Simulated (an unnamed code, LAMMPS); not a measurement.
# Glassy 58SiO2-21B2O3-11Na2O-11K2O (mol %) (65 atoms): a short ab initio trajectory, part 2 of 2

Aim: follow glassy 58SiO2-21B2O3-11Na2O-11K2O (mol %) (65 atoms) for a short time with forces from DFT, then look at structure and electrons in the last frame.

unnamed code; Kohn-Sham DFT, PBE, PAW (set soft_2), plane waves.

The cell: 11 Si, 8 B, 4 Na, 4 K and 38 O. The quench rate of 20 K/ps is many orders above laboratory rates. The starting topology of bonds comes from the classical model. The Brillouin zone is sampled at Γ only, in a cell whose shortest periodic width is 10 Å.

So far, density (g/cm³): step 5 (local order late in the run) 2.32.

## 6. Single point at the last frame (continued)

Electrostatic potential energy in the bc plane at fractional x = 0.476, with atoms of Si and B and Na and K and O within 0.2 Å of it. With pseudopotentials it is smooth inside the atoms' cores, unlike the true potential.

Values in eV, 13 rows by 16 columns, each cell a mean:
```
 10  10  10   8  -8 -12  -7   4   6   4  -3   2   7   8   7   8
  0  10  10   7 -10 -43 -41  -9  -9 -13 -43 -22   5   8   7  -6
 -8   9   9   7  -3 -26 -24   0   6   0 -19  -9   7   9   6 -14
-11   6   9   9   7   5   5   8   9   8  -7 -15   7   8   0 -23
-13   6   9  10   9   9   9   9   9   9   8   7   9   8   1 -19
  5   9   9   9   9   9   8   8   8   8   9   9   9   8   8   6
 10  10   9   9   9   8   8   8   8   9   9   6   0   3   8  10
  9   8   9   9   8   6   5   5   7   9   6  -9 -40 -21  -5   4
 -1   0   6   8   7   0 -15 -12   3   8   4  -3 -18 -16 -40 -23
-40 -36  -3   7   6 -12 -41 -36  -4   6   6   5   4   5  -7 -14
-37 -34  -3   7   7   0 -15 -12   2   4  -2 -26 -15   5   6  -8
 -7   2   6   9   8   8   6   6   6   5  -5 -36 -23   5  -1 -25
  6  10  10   6 -14  -1   8   8   9   8   5   3   5   8   4  -7
```
Columns run along b (9.6 Å; values clipped at the 3rd and 97th percentile), rows up along c (9.6 Å). Atoms in or near the plane, at fractional coordinates: Si at (0.05, 0.22), Si at (0.36, 0.86), B at (0.65, 0.86), B at (0.78, 0.40), Na at (0.73, 0.13), K at (0.42, 0.26), O at (0.91, 0.33).

ELF in the bc plane at fractional x = 0.476, with atoms of Si and B and Na and K and O within 0.2 Å of it. It is the smooth field of the valence electrons, not physical close to the nuclei.

Ten even steps from '_' (0.00) to '@' (0.87), each cell a mean:
```
..______::##@@@@%%%%++::--++++--......::----..__......
--::______==**%%%%**::==##%%##**==::--==++==::....::--
@@%%==____..::==--....++@@@@%%%%**....==++--....==##@@
@@@@**..____..::......==%%%%%%%%++__..--::..__..**@@@@
@@%%++..____::----::..::==++++==--++##**--..__..**@@@@
**==..______::----::............--%%@@%%##--__..++##%%
----..______..::........______..**@@@@@@@@++____------
####++::______________________..**@@@@@@%%++____::--++
@@%%##==______________________..==**####++..____::++##
##%%**==..________________________::::..________..--**
++**++::__________________________________________..--
::::..________________________________....::..________
________________________________..::::::----::::::..__
::____________________________::++******==..::**####++
++..__..::::..____..==++--..__::##%%%%%%++__++@@@@@@%%
**::..::--::..__..**@@@@@@++....**%%%%%%**::##%%**##@@
**::::----::..__--@@@@@@@@@@--__==######==::**@@##%%@@
--....::::..____==@@@@##@@@@**__..::::......==##%%%%##
..::..::::..____--@@@@@@@@@@**______..::::____::::--::
++::..::::________==%%@@@@##--____::++****==____::==**
%%**--::..____....__..----::______==**--==**__--%%%%@@
@@##==..__..==**##==..____________::******==__++@@@@%%
@@##::__..++@@@@@@%%++..____________..::::____==%%@@@@
**==..__::%%@@@@@@%%**..__....________________..++##%%
```
Columns run along b (9.6 Å), rows up along c (9.6 Å). Atoms in or near the plane, at fractional coordinates: Si at (0.05, 0.22), Si at (0.36, 0.86), B at (0.65, 0.86), B at (0.78, 0.40), Na at (0.73, 0.13), K at (0.42, 0.26), O at (0.91, 0.33).

Mean Löwdin charges: B +0.60, K +0.88, Na +0.82, O -0.70, Si +1.71 e (they miss 0.99 % of the electrons, so they add up to more than the cell's charge).

A closer look about Si7, which bears the longest force: 10 atoms, nearest first, numbered in the order of the input, with positions taken from that point.

```csv
atom,x,y,z,distance (Å),bonds,Löwdin charge (e),Fx,Fy,Fz (eV/Å)
Si7,0.00,0.00,0.00,0.00,4,1.64,3.72,1.96,-0.15
O38,-1.20,-0.44,-0.83,1.53,3,-0.69,-2.14,-0.92,-0.24
O56,-0.18,0.42,1.49,1.56,4,-0.98,-0.59,0.07,1.65
O52,1.13,-1.23,-0.04,1.67,3,-0.64,0.64,-0.94,-0.31
O39,0.92,1.26,-0.77,1.74,3,-0.80,-1.71,1.15,0.88
Na22,-2.46,0.22,1.03,2.68,6,0.83,-0.42,0.34,0.20
B12,0.87,-2.58,-0.11,2.73,3,0.63,0.66,-1.27,-1.56
B16,-2.50,-0.46,-1.60,3.00,4,0.57,0.40,0.15,0.66
Si8,0.77,2.97,-0.88,3.20,4,1.73,2.37,-1.62,-1.37
O28,0.10,-3.26,0.76,3.34,3,-0.48,-0.80,-1.41,0.99
```

The column of bonds counts only the pairs O-Si within 2.16 Å, O-B within 1.83 Å, O-K within 3.48 Å, O-Na within 2.77 Å; other neighbours, such as metal atoms beside each other in a compound, aren't counted, and periodic images can show an atom twice.

## 7. Summary of results

```json
{"mean temperature, second half": "564.2 K", "temperature swing, second half": "39.4 K", "mean pressure, second half": "-0.2427 GPa", "slope of the conserved energy against time, by least squares": "-0.009 meV/atom/ps", "free energy per atom": "-645.5570 eV/atom", "pressure": "0.6969 GPa", "r.m.s. force component": "1.017 eV/Å", "gap (highest filled to lowest empty level)": "3.709 eV", "wall time of the 3 DFT runs": "32 min"}
```

**Reading.** Over the second half of 652 fs the temperature averages 564 K with swings of 39 K r.m.s. The conserved energy stays within 0.18 meV/atom, peak to peak. The mean temperature of 564 K lies well off the 300 K of the input: without a thermostat, the energy that the start releases heats the cell. The run spans 0.65 ps, too short for its means to be equilibrium values. 90 % of the oxygens bridge two formers (Si and B) and 10 % are non-bridging. The highest filled and lowest empty levels differ by 3.71 eV (at Γ alone); a semilocal functional tends to put such gaps too low. In a disordered cell it changes from sample to sample, and tail or defect levels can set it.

**Limits.** The stress is far from hydrostatic: its diagonal is 1.6, -2.5, 3.0 GPa, compression counted positive. The pressure of a single frame lacks the kinetic term, about 0.57 GPa here.

Wall times in the study that this comes from, which may hold more runs than are used here (K4Na4Si11B8O38, 65 atoms), on shared hosts:

| program | run | level | k-mesh | cutoff | hardware | wall time |
| --- | --- | --- | --- | --- | --- | --- |
| unnamed code | SCF | PBE | 1×1×1 | 420 eV | 4 threads of Arm Neoverse V2 | 4.6 s |
| unnamed code | dynamics of 652 steps | PBE | 1×1×1 | 420 eV | 4 threads of Arm Neoverse V2 | 32 min |
| unnamed code | SCF and DOS | PBE | 1×1×1 | 420 eV | 4 threads of Arm Neoverse V2 | 8.1 s |

[Logs are printed without paths, hosts, clocks, repeated set-up lines and the standing remarks that a program may print on its own settings, such as how far it seeks lower states.]

[Hosts, paths, dates, database ids (printed as entryN), source tags and the programs' standing remarks are cut or masked in the printed files.]
